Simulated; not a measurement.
# 2H-WSSe bilayer (AA) in a perpendicular field, part 2 of 2

Aim: how the 2H-WSSe bilayer (AA) screens a field along its normal, and what the field does to its bands. A positive field points along +c.

Plane-wave DFT, PBE-D3(BJ), built-in PAW (the session's first sound run).

So far, gap along the path (eV): step 3 (single point, field 0, PBE D3(BJ)) 1.09; step 6 (field 0.1 V/Å, PBE D3(BJ)) 0.958; step 7 (field 0.2 V/Å, PBE D3(BJ)) 0.823; step 8 (field 0.3 V/Å, PBE D3(BJ)) 0.688; step 10 (PBE spin-orbit, k-mesh 12×12×1, other threshold) 0.765.

### 11. With spin-orbit coupling, k-mesh 12×12×1, field 0.3 V/Å

The same in a field along the normal.

Input file input.yaml:

```yaml
crystal:
  lattice:
    - [3.2185527548, 0.0, 0.0]
    - [-1.6092763774, 2.7873484491, 0.0]
    - [0.0, 0.0, 28.0968473508]
  atoms:
    - { symbol: Se, position: [0.3333333333, 0.6666666667, 0.3203206355] }
    - { symbol: W, position: [0.0, 0.0, 0.3815082174] }
    - { symbol: S, position: [0.3333333333, 0.6666666667, 0.4363588531] }
    - { symbol: Se, position: [0.3333333333, 0.6666666667, 0.5635899933] }
    - { symbol: W, position: [0.0, 0.0, 0.6247500255] }
    - { symbol: S, position: [0.3333333333, 0.6666666667, 0.6796793645] }
kpoints:
  mp_grid: { grid: [12, 12, 1] }
  band_path: { path: [[0, 0, 0], [0.12, 0, 0]], npoints: 24 }
hamiltonian:
  xc: pbe
  pseudopotentials: { kind: paw_fr }
magnetization:
  noncollinear: true
  spin_orbit: true
scf:
  occupations: { method: fermi_dirac, width: 0.02585 }
  convergence: { dr2_threshold: 1.0e-09 }
efield:
  axis: 3
  dipole_correction: true
  ramp_position: 0.97
  ramp_width: 0.06
  amplitude: 0.3
output:
  write_potential: true
  write_density: true
  volumetric_format: npy
```

Started as:

```sh
dft run input.yaml --threads 4 --pin off --max-ram 6144MiB --backend cpu --events-out ev --progress --plain --runs-dir out
```

Wall time 3 min (4 threads of Arm Neoverse N1, shared host); peak memory 2.2 GiB; 11 min of CPU time.

This step gave:

| Quantity | Value |
| --- | --- |
| dipole along the normal | 0.09092 e·Å |
| gap along the path | 1.343 eV |
| smallest direct gap along the path | 1.475 eV |
| gap, the smaller of path and mesh | 0.3652 eV |

The dipole is 0.0909 e·Å, and the gap 0.365 eV.

### 12. Spin splitting near the zone centre

This step: plane-wave DFT, PBE, fully relativistic PAW with spin-orbit coupling; spin splitting near the zone centre.

Levels that meet at the zone centre are followed outwards; a split that grows in proportion to k gives the Rashba parameter as ΔE/2k.

Numbers from this step:

- largest split over 2k that stays linear in k: 0.5590 eV Å

Groups of levels that meet at the zone centre and whose split, tested at two k, grows in proportion to k or stays under 1 meV; groups that fail this test are left out. Spin splitting, by row:

| level at the first point (eV from the Fermi level) | states | split at k = 0.034 1/A (eV) | split over 2k (eV Å) |
| --- | --- | --- | --- |
| -1.73 | 2 | 0.0378 | 0.559 |
| -0.4054 | 2 | 0.008 | 0.1183 |
| 1.729 | 2 | 0.0072 | 0.1065 |

### 13. Varying the input: hamiltonian.hubbard and hamiltonian.xc = "rpbe"

This step: plane-wave DFT, PBE-D3(BJ), built-in PAW, but for the change named below.

A run with a changed input: it repeats the earlier run at 0.05 V/Å with hamiltonian.hubbard to sites: [species: W, l: d, u_eff: 6.0], double_counting: fll and hamiltonian.xc from pbe to rpbe.

input.yaml, the sections that differ from step 11:

```yaml
kpoints:
  mp_grid: { grid: [18, 18, 1] }
  band_path:
    path: [[0, 0, 0], [0.5, 0, 0], [0.33333333, 0.33333333, 0], [0, 0, 0]]
    npoints: 16
hamiltonian:
  xc: rpbe
  dispersion: d3bj
  hubbard: { sites: [{ species: W, l: d, u_eff: 6.0 }], double_counting: fll }
scf:
  occupations: { method: fermi_dirac, width: 0.02585 }
  convergence: { dr2_threshold: 1.0e-10 }
efield:
  axis: 3
  dipole_correction: true
  ramp_position: 0.97
  ramp_width: 0.06
  amplitude: 0.05
# crystal, output: as in step 11
# magnetization: removed
```

The job ended after 55 s (4 threads; peak memory 1 GiB; 2.9 min of CPU time).

Numbers from this step:

```yaml
dipole_along_the_normal: -0.04614 e·Å
gap_along_the_path: 0.6054 eV
smallest_direct_gap_along_the_path: 0.6054 eV
gap_the_smaller_of_path_and_mesh: 0.6054 eV
```

Electronic bands along the path, in eV, zero at the Fermi level of the run, which the smearing sets inside the gap:

| point | band 33 | band 34 | band 35 | band 36 | band 37 | band 38 | band 39 | band 40 |
| --- | --- | --- | --- | --- | --- | --- | --- | --- |
| Γ | -1.36 | -1.28 | -1.28 | -0.66 | 2.08 | 2.08 | 2.23 | 2.23 |
| halfway | -2.31 | -1.80 | -1.79 | -1.35 | 0.90 | 1.49 | 1.71 | 2.27 |
| M | -2.04 | -1.97 | -1.36 | -1.20 | 1.65 | 1.72 | 2.43 | 2.48 |
| halfway | -2.96 | -2.33 | -1.51 | -0.73 | 1.06 | 1.83 | 2.24 | 2.74 |
| K | -3.34 | -2.49 | -1.08 | -0.30 | 0.30 | 1.08 | 2.20 | 2.72 |
| halfway | -2.40 | -1.99 | -1.59 | -1.11 | 0.70 | 1.46 | 1.55 | 2.17 |
| Γ | -1.36 | -1.28 | -1.28 | -0.66 | 2.08 | 2.08 | 2.23 | 2.23 |

| quantity | this run | earlier run | difference |
| --- | --- | --- | --- |
| dipole along the normal (e·Å) | -0.04614 | -0.04351 | -0.0026 |
| gap along the path (eV) | 0.6054 | 1.026 | -0.42 |
| smallest direct gap along the path (eV) | 0.6054 | 1.075 | -0.47 |

What moves beyond 0.01 in its unit (for the dipole 0.5 % and 5e-5 e·Å): smallest direct gap along the path (-0.47 eV), gap along the path (-0.42 eV) and dipole along the normal (-0.00263 e·Å).

### 14. Varying the input: efield.amplitude = -0.05

This step: plane-wave DFT, PBE-D3(BJ), built-in PAW.

Another changed input: it repeats the earlier run at 0.05 V/Å with efield.amplitude from 0.05 to -0.05.

Changes to input.yaml since step 13:

```diff
@@ -18,5 +18,4 @@
 hamiltonian:
-  xc: rpbe
+  xc: pbe
   dispersion: d3bj
-  hubbard: { sites: [{ species: W, l: d, u_eff: 6.0 }], double_counting: fll }
 scf:
@@ -29,3 +28,3 @@
   ramp_width: 0.06
-  amplitude: 0.05
+  amplitude: -0.05
 output:
```

It took 51 s on 4 threads; peak memory 0.82 GiB.

This step gave:

| Item | Value |
| --- | --- |
| gap on the k-mesh | 1.160 eV |
| dipole along the normal | -0.09714 e·Å |
| gap along the path | 1.160 eV |
| smallest direct gap along the path | 1.213 eV |
| gap, the smaller of path and mesh | 1.160 eV |

Electronic bands along the path, in eV, zero at the Fermi level of the run, which the smearing sets inside the gap:

| point | band 33 | band 34 | band 35 | band 36 | band 37 | band 38 | band 39 | band 40 |
| --- | --- | --- | --- | --- | --- | --- | --- | --- |
| Γ | -1.77 | -1.77 | -1.26 | -0.62 | 1.80 | 1.80 | 2.05 | 2.05 |
| halfway | -2.36 | -2.11 | -1.91 | -1.41 | 0.84 | 1.37 | 1.47 | 1.99 |
| M | -2.13 | -2.07 | -1.51 | -1.47 | 1.58 | 1.85 | 2.19 | 2.40 |
| halfway | -3.24 | -2.69 | -1.53 | -0.92 | 1.26 | 1.86 | 2.15 | 2.41 |
| K | -3.60 | -2.88 | -1.18 | -0.57 | 0.65 | 1.26 | 1.83 | 2.52 |
| halfway | -2.61 | -2.08 | -1.77 | -1.28 | 0.59 | 1.22 | 1.46 | 1.82 |
| Γ | -1.77 | -1.77 | -1.26 | -0.62 | 1.80 | 1.80 | 2.05 | 2.05 |

| quantity | this run | earlier run | difference |
| --- | --- | --- | --- |
| dipole along the normal (e·Å) | -0.09714 | -0.04351 | -0.054 |
| gap along the path (eV) | 1.160 | 1.026 | 0.13 |
| smallest direct gap along the path (eV) | 1.213 | 1.075 | 0.14 |
| gap on the k-mesh (eV) | 1.160 | 1.026 | 0.13 |

The applied field differs, and the slope found earlier predicts a dipole of -0.0972 e·Å; this run gives -0.0971 e·Å, in line with it.

Besides the dipole, what moves beyond 0.01 in its unit (for the dipole 0.5 % and 5e-5 e·Å): smallest direct gap along the path (+0.138 eV), gap along the path (+0.135 eV) and gap on the k-mesh (+0.135 eV).

### 15. Results

```yaml
gap_without_field: 1.09 eV
ionisation_energy_upper_face: 5.77 eV
electron_affinity_upper_face: 4.67 eV
step_between_the_vacuum_levels: 1.42 eV
equivalent_conductor_thickness_atoms_held: 10.8 Å
largest_split_over_2k_that_stays_linear_in_k_at_0p3_v_a: 0.559 eV Å
```

**Reading.** The induced dipole equals that of a perfect conductor 10.82 Å thick, while the outer atoms lie 10.10 Å apart; an out-of-plane ε follows only once a thickness t is chosen, by 1 − 1/ε = 10.82 Å / t. The two faces differ: the vacuum level above lies 1.42 eV higher than the one below. The gap goes from 1.09 eV to 0.69 eV at 0.3 V/Å. With the field reversed the gap is 1.16 eV at -0.05 V/Å. Semilocal functionals give gaps that are too small, and excitons are not included. The field series itself is without spin-orbit coupling.

[Logs are printed without paths, hosts, clocks, repeated set-up lines and the standing remarks that a program may print on its own settings, such as how far it seeks lower states.]

[Hosts, paths, dates, database ids (printed as entryN), source tags and the programs' standing remarks are cut or masked in the printed files.]

[Maps of the electrostatic potential energy from the program leave out the sawtooth potential of an applied field or a dipole correction, so their vacuum need not be flat; planar profiles and work functions include it.]
